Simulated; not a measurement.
Entries from a set of simulations; values are calculated unless marked as measured.

```
! title: Lattice dynamics of CuF (model cell, started as NiAs type)
! method: DFT PBEsol, scalar-relativistic, plane waves, PAW
! program: unnamed code
! settings of one run: cutoff 420 eV, 15×15×8 k-mesh, 3×3×2 q-mesh, Methfessel-Paxton occupations, smearing width 0.2 eV
! cost: 5 runs, 29 min in all on 4 threads of Arm Neoverse V2, shared host (the runs of this entry)
! notes: The structure was built from a prototype and need not be the compound’s stable phase. This run has no spin polarisation, although Cu can carry a moment. The program’s warnings: eigensolver not converged, phonon interpolation lacks quadrupole term and vibrations at or below zero. With no gap, or one that is small against the smearing, the frequencies hang on the k mesh and the smearing, most of all near Kohn anomalies. A semilocal functional can close a gap that the real compound would have, so the metallic treatment may be an artefact of the level. A phonon run warned that its eigensolver left some bands unconverged in a pass. [rest of the remark cut]
! space group after relaxation (within 0.01 Å): P6_3/mmc
! volume per atom: 10.4 Å³
! electronic character: no gap on this mesh
! highest optical mode at the zone centre (no LO-TO term): 234 cm⁻¹
! lowest optical zone-centre mode: -141 cm⁻¹
! lowest mode on the q mesh (acoustic modes at Γ apart): -141 cm⁻¹
! highest frequency on the path or at a solved wavevector: 314 cm⁻¹
! imaginary modes on the 3×3×2 q mesh: yes
CELL_PARAMETERS angstrom
2.72243 0.00000 0.00000
-1.36122 2.35769 0.00000
0.00000 0.00000 6.46996
ATOMIC_POSITIONS crystal
Cu 0.00000 0.00000 0.00000
Cu 0.00000 0.00000 0.50000
F 0.33333 0.66667 0.25000
F 0.66667 0.33333 0.75000
```

[Logs are printed without paths, hosts, clocks, repeated set-up lines and the standing remarks that a program may print on its own settings, such as how far it seeks lower states.]

[Hosts, paths, dates, database ids (printed as entryN), source tags and the programs' standing remarks are cut or masked in the printed files.]
